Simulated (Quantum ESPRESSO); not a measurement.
## Band extrema and thermoelectric coefficients of Al3GaN4 (ordered alloy, x = 0.25, cubic ordering, run in its primitive cell, cell built by hand)

Wanted: the gap, valleys, effective masses and constant-relaxation-time transport of Al3GaN4 (ordered alloy, x = 0.25, cubic ordering, run in its primitive cell, cell built by hand).

Program: Quantum ESPRESSO 7.5. Level of theory: DFT PBEsol, scalar-relativistic, plane waves, GBRV ultrasoft pseudopotentials. Results are calculated unless marked as measured.

The structure was built from a prototype and need not be the compound's stable phase.

**1. Set-up**

The structure is cubic, space group P-43m (No. 215). Conventional cell: a = 4.410 Å, b = 4.410 Å, c = 4.410 Å, α = 90.00°, β = 90.00°, γ = 90.00°. Nearest to Ga lie 4 N at 1.91 Å. Al has 4 N at 1.91 Å nearest. Nearest to N lie 1 Ga at 1.91 Å and 3 Al at 1.91 Å. Farther neighbours and most contacts between anions are not listed.

**2. A first look on a coarse mesh**

A cheap first run: it tells metal from semiconductor and sets the mesh and the occupations of what follows.

Input file probe.in:

```
 &control
    calculation='scf',
    prefix='x',
    outdir='./tmp',
    pseudo_dir='./pseudo',
    tprnfor=.true.,
    tstress=.true.,
    verbosity='high',
 /
 &system
    ibrav=0,
    nat=8,
    ntyp=3,
    ecutwfc=45.0,
    ecutrho=270.0,
    occupations='smearing',
    smearing='gaussian',
    degauss=0.01,
 /
 &electrons
    conv_thr=1.0d-07,
    mixing_beta=0.7,
    electron_maxstep=100,
 /
ATOMIC_SPECIES
 Ga     69.7230  Ga.upf
 Al     26.9815  Al.upf
 N      14.0070  N.upf
CELL_PARAMETERS angstrom
     4.410000000    0.000000000    0.000000000
     0.000000000    4.410000000    0.000000000
     0.000000000    0.000000000    4.410000000
ATOMIC_POSITIONS crystal
 Ga     0.000000000   0.000000000   0.000000000
 Al     0.000000000   0.500000000   0.500000000
 Al     0.500000000   0.000000000   0.500000000
 Al     0.500000000   0.500000000   0.000000000
 N      0.250000000   0.250000000   0.250000000
 N      0.250000000   0.750000000   0.750000000
 N      0.750000000   0.250000000   0.750000000
 N      0.750000000   0.750000000   0.250000000
K_POINTS automatic
 4 4 4 0 0 0
```

Command:

```bash
$ OMP_NUM_THREADS=1 mpirun -n 8 pw.x -nk 8 -in probe.in > probe.out
```

The program printed:

```text
Program PWSCF v.7.5

     This program is part of the open-source Quantum ESPRESSO suite
     for quantum simulation of materials; please cite
         "P. Giannozzi et al., J. Phys.:Condens. Matter 21 395502 (2009);
         "P. Giannozzi et al., J. Phys.:Condens. Matter 29 465901 (2017);
         "P. Giannozzi et al., J. Chem. Phys. 152 154105 (2020);
     in publications or presentations arising from this work. More details at

     Message from routine setup:
     using ibrav=0 with symmetry is DISCOURAGED, use correct ibrav instead

     G-vector sticks info
     --------------------
     sticks:   dense  smooth     PW     G-vecs:    dense   smooth      PW
     Sum        1481     989    293                43387    23583    3887

     Using Slab Decomposition

     bravais-lattice index     =            0
     lattice parameter (alat)  =       8.3337  a.u.
     unit-cell volume          =     578.7785 (a.u.)^3
     number of atoms/cell      =            8
     number of atomic types    =            3
     number of electrons       =        48.00
     number of Kohn-Sham states=           29
     kinetic-energy cutoff     =      45.0000  Ry
     charge density cutoff     =     270.0000  Ry
     scf convergence threshold =      1.0E-07
     mixing beta               =       0.7000
     number of iterations used =            8  plain     mixing
     Exchange-correlation= SLA  PW   PSX  PSC
                           (   1   4  10   8   0   0   0)

     celldm(1)=   8.333692  celldm(2)=   0.000000  celldm(3)=   0.000000
     celldm(4)=   0.000000  celldm(5)=   0.000000  celldm(6)=   0.000000

     crystal axes: (cart. coord. in units of alat)
               a(1) = (   1.000000   0.000000   0.000000 )
               a(2) = (   0.000000   1.000000   0.000000 )
               a(3) = (   0.000000   0.000000   1.000000 )

     reciprocal axes: (cart. coord. in units 2 pi/alat)
               b(1) = (  1.000000  0.000000  0.000000 )
               b(2) = (  0.000000  1.000000  0.000000 )
               b(3) = (  0.000000  0.000000  1.000000 )

     PseudoPot. # 1 for Ga read from file:
     ./pseudo/Ga.upf
     Pseudo is Ultrasoft + core correction, Zval = 19.0
     Using radial grid of  871 points,  6 beta functions with:
                l(1) =   0
                l(2) =   0
                l(3) =   1
                l(4) =   1
                l(5) =   2
                l(6) =   2
     Q(r) pseudized with  8 coefficients,  rinner =    1.250   1.250   1.250
                                                       1.250   1.250

     PseudoPot. # 2 for Al read from file:
     ./pseudo/Al.upf
     Pseudo is Ultrasoft + core correction, Zval =  3.0
     Using radial grid of  893 points,  3 beta functions with:
                l(1) =   0
                l(2) =   1
                l(3) =   2
     Q(r) pseudized with  8 coefficients,  rinner =    0.900   0.900   0.900
                                                       0.900   0.900

     PseudoPot. # 3 for N  read from file:
     ./pseudo/N.upf
     Pseudo is Ultrasoft + core correction, Zval =  5.0
     Using radial grid of  729 points,  4 beta functions with:
                l(1) =   0
                l(2) =   0
                l(3) =   1
                l(4) =   1
     Q(r) pseudized with  8 coefficients,  rinner =    0.900   0.900   0.900

     atomic species   valence    mass     pseudopotential
     Ga               19.00    69.72300     Ga( 1.00)
     Al                3.00    26.98150     Al( 1.00)
     N                 5.00    14.00700     N ( 1.00)

     24 Sym. Ops. (no inversion) found

                                    s                        frac. trans.

      isym =  1     identity

 cryst.   s( 1) = (     1          0          0      )
                  (     0          1          0      )
                  (     0          0          1      )

 cart.    s( 1) = (  1.0000000  0.0000000  0.0000000 )
                  (  0.0000000  1.0000000  0.0000000 )
                  (  0.0000000  0.0000000  1.0000000 )

      isym =  2     180 deg rotation - cart. axis [0,0,1]

 cryst.   s( 2) = (    -1          0          0      )
                  (     0         -1          0      )
                  (     0          0          1      )

 cart.    s( 2) = ( -1.0000000  0.0000000  0.0000000 )
                  (  0.0000000 -1.0000000  0.0000000 )
                  (  0.0000000  0.0000000  1.0000000 )

      isym =  3     180 deg rotation - cart. axis [0,1,0]

 cryst.   s( 3) = (    -1          0          0      )
                  (     0          1          0      )
                  (     0          0         -1      )

 cart.    s( 3) = ( -1.0000000  0.0000000  0.0000000 )
                  (  0.0000000  1.0000000  0.0000000 )
                  (  0.0000000  0.0000000 -1.0000000 )

      isym =  4     180 deg rotation - cart. axis [1,0,0]

 cryst.   s( 4) = (     1          0          0      )
                  (     0         -1          0      )
                  (     0          0         -1      )

 cart.    s( 4) = (  1.0000000  0.0000000  0.0000000 )
                  (  0.0000000 -1.0000000  0.0000000 )
                  (  0.0000000  0.0000000 -1.0000000 )

      isym =  5     120 deg rotation - cart. axis [-1,-1,-1]

 cryst.   s( 5) = (     0          0          1      )
[...]
cart.    s( 5) = (  0.0000000  1.0000000  0.0000000 )
[...]
isym =  6     120 deg rotation - cart. axis [-1,1,1]

 cryst.   s( 6) = (     0          0         -1      )
[...]
cart.    s( 6) = (  0.0000000 -1.0000000  0.0000000 )
[...]
isym =  7     120 deg rotation - cart. axis [1,1,-1]

 cryst.   s( 7) = (     0          0         -1      )
[...]
cart.    s( 7) = (  0.0000000  1.0000000  0.0000000 )
[...]
isym =  8     120 deg rotation - cart. axis [1,-1,1]

 cryst.   s( 8) = (     0          0          1      )
[...]
cart.    s( 8) = (  0.0000000 -1.0000000  0.0000000 )
[...]
isym =  9     120 deg rotation - cart. axis [1,1,1]

 cryst.   s( 9) = (     0          1          0      )
[...]
cart.    s( 9) = (  0.0000000  0.0000000  1.0000000 )
[...]
isym = 10     120 deg rotation - cart. axis [-1,1,-1]

 cryst.   s(10) = (     0         -1          0      )
[...]
cart.    s(10) = (  0.0000000  0.0000000  1.0000000 )
[...]
isym = 11     120 deg rotation - cart. axis [1,-1,-1]

[...]
13.3501  13.3582  13.8564  13.8564  16.5802

     occupation numbers
     1.0000   1.0000   1.0000   1.0000   1.0000   1.0000   1.0000   1.0000
[...]
0.0000   0.0000   0.0000   0.0000   0.0000

          k = 0.0000 0.2500 0.2500 (  2961 PWs)   bands (ev):

[...]
12.8059  12.9594  13.0466  13.3177  16.4359

     occupation numbers
[...]
0.0000   0.0000   0.0000   0.0000   0.0000

          k = 0.0000 0.2500-0.5000 (  2938 PWs)   bands (ev):

[...]
14.1070  14.1398  14.2378  14.4118  16.6169

     occupation numbers
[...]
0.0000   0.0000   0.0000   0.0000   0.0000

          k = 0.0000-0.5000-0.5000 (  2968 PWs)   bands (ev):

[...]
15.2840  15.3202  15.3202  15.7089  15.7140

     occupation numbers
[...]
0.0000   0.0000   0.0000   0.0000   0.0000

          k = 0.2500 0.2500 0.2500 (  2950 PWs)   bands (ev):

[...]
13.2867  13.5648  13.5648  13.6460  16.6090

     occupation numbers
[...]
0.0000   0.0000   0.0000   0.0000   0.0000

          k = 0.2500 0.2500-0.5000 (  2952 PWs)   bands (ev):

[...]
14.2067  14.4475  14.6855  14.8604  16.0379

     occupation numbers
[...]
0.0000   0.0000   0.0000   0.0000   0.0000

          k = 0.2500-0.5000-0.5000 (  2980 PWs)   bands (ev):

[...]
14.3862  15.2340  15.3251  15.3251  16.2072

     occupation numbers
[...]
1.0000   1.0000   1.0000   1.0000   1.0000   1.0000   1.0000   1.0000
     1.0000   1.0000   1.0000   1.0000   1.0000   1.0000   1.0000   1.0000
     0.0000   0.0000   0.0000   0.0000   0.0000

          k =-0.5000-0.5000-0.5000 (  3016 PWs)   bands (ev):

   -84.0149 -84.0149 -84.0149  -5.9848  -5.9848  -5.9848  -5.4474  -4.6562
    -4.6562  -3.9705  -3.9705  -3.9705   1.1145   1.7672   1.7672   1.7672
     7.1119   7.1119   7.1119   7.2783   7.2783   7.3632   7.3632   7.3632
    13.4200  14.6815  14.6815  14.6815  17.0556

     occupation numbers
     1.0000   1.0000   1.0000   1.0000   1.0000   1.0000   1.0000   1.0000
     1.0000   1.0000   1.0000   1.0000   1.0000   1.0000   1.0000   1.0000
     1.0000   1.0000   1.0000   1.0000   1.0000   1.0000   1.0000   1.0000
     0.0000   0.0000   0.0000   0.0000   0.0000

     the Fermi energy is     8.6857 ev

!    total energy              =    -516.06674150 Ry
     estimated scf accuracy    <          1.2E-09 Ry
     smearing contrib. (-TS)   =      -0.00000000 Ry
     internal energy E=F+TS    =    -516.06674150 Ry

     The total energy is F=E-TS. E is the sum of the following terms:
     one-electron contribution =    -436.16201960 Ry
     hartree contribution      =     244.65843352 Ry
     xc contribution           =     -82.82417863 Ry
     ewald contribution        =    -241.73897678 Ry

     convergence has been achieved in   9 iterations

     Forces acting on atoms (cartesian axes, Ry/au):

     atom    1 type  1   force =     0.00000000    0.00000000    0.00000000
     atom    2 type  2   force =     0.00000000    0.00000000    0.00000000
     atom    3 type  2   force =     0.00000000    0.00000000    0.00000000
     atom    4 type  2   force =     0.00000000    0.00000000    0.00000000
     atom    5 type  3   force =     0.02342284    0.02342284    0.02342284
     atom    6 type  3   force =     0.02342284   -0.02342284   -0.02342284
     atom    7 type  3   force =    -0.02342284    0.02342284   -0.02342284
     atom    8 type  3   force =    -0.02342284   -0.02342284    0.02342284
     The non-local contrib.  to forces
     atom    1 type  1   force =     0.00000000    0.00000000    0.00000000
     atom    2 type  2   force =     0.00000000    0.00000000    0.00000000
     atom    3 type  2   force =     0.00000000    0.00000000    0.00000000
     atom    4 type  2   force =     0.00000000    0.00000000    0.00000000
     atom    5 type  3   force =    -0.04275114   -0.04275114   -0.04275114
     atom    6 type  3   force =    -0.04275114    0.04275114    0.04275114
     atom    7 type  3   force =     0.04275114   -0.04275114    0.04275114
     atom    8 type  3   force =     0.04275114    0.04275114   -0.04275114
     The ionic contribution  to forces
[...]
The local contribution  to forces
[...]
The core correction contribution to forces
[...]
The Hubbard contrib.    to forces
[...]
The SCF correction term to forces
     atom    1 type  1   force =    -0.00000000    0.00000000   -0.00000000
     atom    2 type  2   force =    -0.00000000   -0.00000000   -0.00000000
     atom    3 type  2   force =     0.00000000    0.00000000   -0.00000000
     atom    4 type  2   force =     0.00000000   -0.00000000   -0.00000000
     atom    5 type  3   force =    -0.00000364   -0.00000364   -0.00000364
     atom    6 type  3   force =    -0.00000364    0.00000364    0.00000364
     atom    7 type  3   force =     0.00000364   -0.00000364    0.00000364
     atom    8 type  3   force =     0.00000364    0.00000364   -0.00000364

     Total force =     0.081139     Total SCF correction =     0.000013

     Computing stress (Cartesian axis) and pressure

          total   stress  (Ry/bohr**3)                   (kbar)     P=        1.27
   0.00000863   0.00000000   0.00000000            1.27        0.00        0.00
   0.00000000   0.00000863   0.00000000            0.00        1.27        0.00
   0.00000000   0.00000000   0.00000863            0.00        0.00        1.27

     kinetic stress (kbar)  12305.94      0.00      0.00
                                0.00  12305.94      0.00
                                0.00      0.00  12305.94

     local   stress (kbar) -11522.69     -0.00     -0.00
                               -0.00 -11522.69     -0.00
                               -0.00     -0.00 -11522.69

     nonloc. stress (kbar)   4606.34      0.00      0.00
                                0.00   4606.34      0.00
                                0.00      0.00   4606.34

     hartree stress (kbar)  20727.85     -0.00     -0.00
                               -0.00  20727.85     -0.00
                               -0.00     -0.00  20727.85

     exc-cor stress (kbar)  -1327.33     -0.00     -0.00
                               -0.00  -1327.33      0.00
                               -0.00      0.00  -1327.33

     corecor stress (kbar)  -4308.33     -0.00      0.00
                               -0.00  -4308.33     -0.00
                                0.00     -0.00  -4308.33

     ewald   stress (kbar) -20480.51      0.00      0.00
                                0.00 -20480.51      0.00
                                0.00      0.00 -20480.51

     hubbard stress (kbar)      0.00      0.00      0.00
                                0.00      0.00      0.00
                                0.00      0.00      0.00

     DFT-D   stress (kbar)      0.00      0.00      0.00
[...]
XDM     stress (kbar)      0.00      0.00      0.00
[...]
dft-nl  stress (kbar)      0.00      0.00      0.00
                                0.00      0.00      0.00
                                0.00      0.00      0.00

     TS-vdW  stress (kbar)      0.00      0.00      0.00
                                0.00      0.00      0.00
                                0.00      0.00      0.00

     MDB     stress (kbar)      0.00      0.00      0.00
                                0.00      0.00      0.00
                                0.00      0.00      0.00

     3D-RISM stress (kbar)      0.00      0.00      0.00
                                0.00      0.00      0.00
                                0.00      0.00      0.00

     Writing all to output data dir ./tmp/x.save/ :
     XML data file, charge density, pseudopotentials, collected wavefunctions

   JOB DONE.
```

Elapsed: 4.1 s, on 8 MPI ranks of Arm Neoverse V2, shared host; peak memory 0.09 GiB.

A gap read on the k-mesh alone can miss the band edges.

Numbers from this step:

```yaml
free_energy: -7021.4457 eV
energy_per_atom: -877.6807 eV
volume_per_atom: 10.72 Å³
pressure: 0.127 GPa
gap_on_the_ground_state_mesh: 3.222 eV
```

Force by atom:

| atom | x (eV/Å) | y (eV/Å) | z (eV/Å) | size |
| --- | --- | --- | --- | --- |
| Ga1 | 0.00 | 0.00 | 0.00 | 0.00 |
| Al2 | 0.00 | 0.00 | 0.00 | 0.00 |
| Al3 | 0.00 | 0.00 | 0.00 | 0.00 |
| Al4 | 0.00 | 0.00 | 0.00 | 0.00 |
| N5 | 0.60 | 0.60 | 0.60 | 1.04 |
| N6 | 0.60 | -0.60 | -0.60 | 1.04 |
| N7 | -0.60 | 0.60 | -0.60 | 1.04 |
| N8 | -0.60 | -0.60 | 0.60 | 1.04 |

The cell starts near rest (0.1 GPa), and the mesh shows a gap of 3.22 eV.

[end of part 1 of 8]

[Launcher and loader lines and one remark on files are left out of these logs.]

[Logs are printed without paths, hosts, clocks, repeated set-up lines and the standing remarks that a program may print on its own settings, such as how far it seeks lower states.]

[Hosts, paths, dates, database ids (printed as entryN), source tags and the programs' standing remarks are cut or masked in the printed files.]
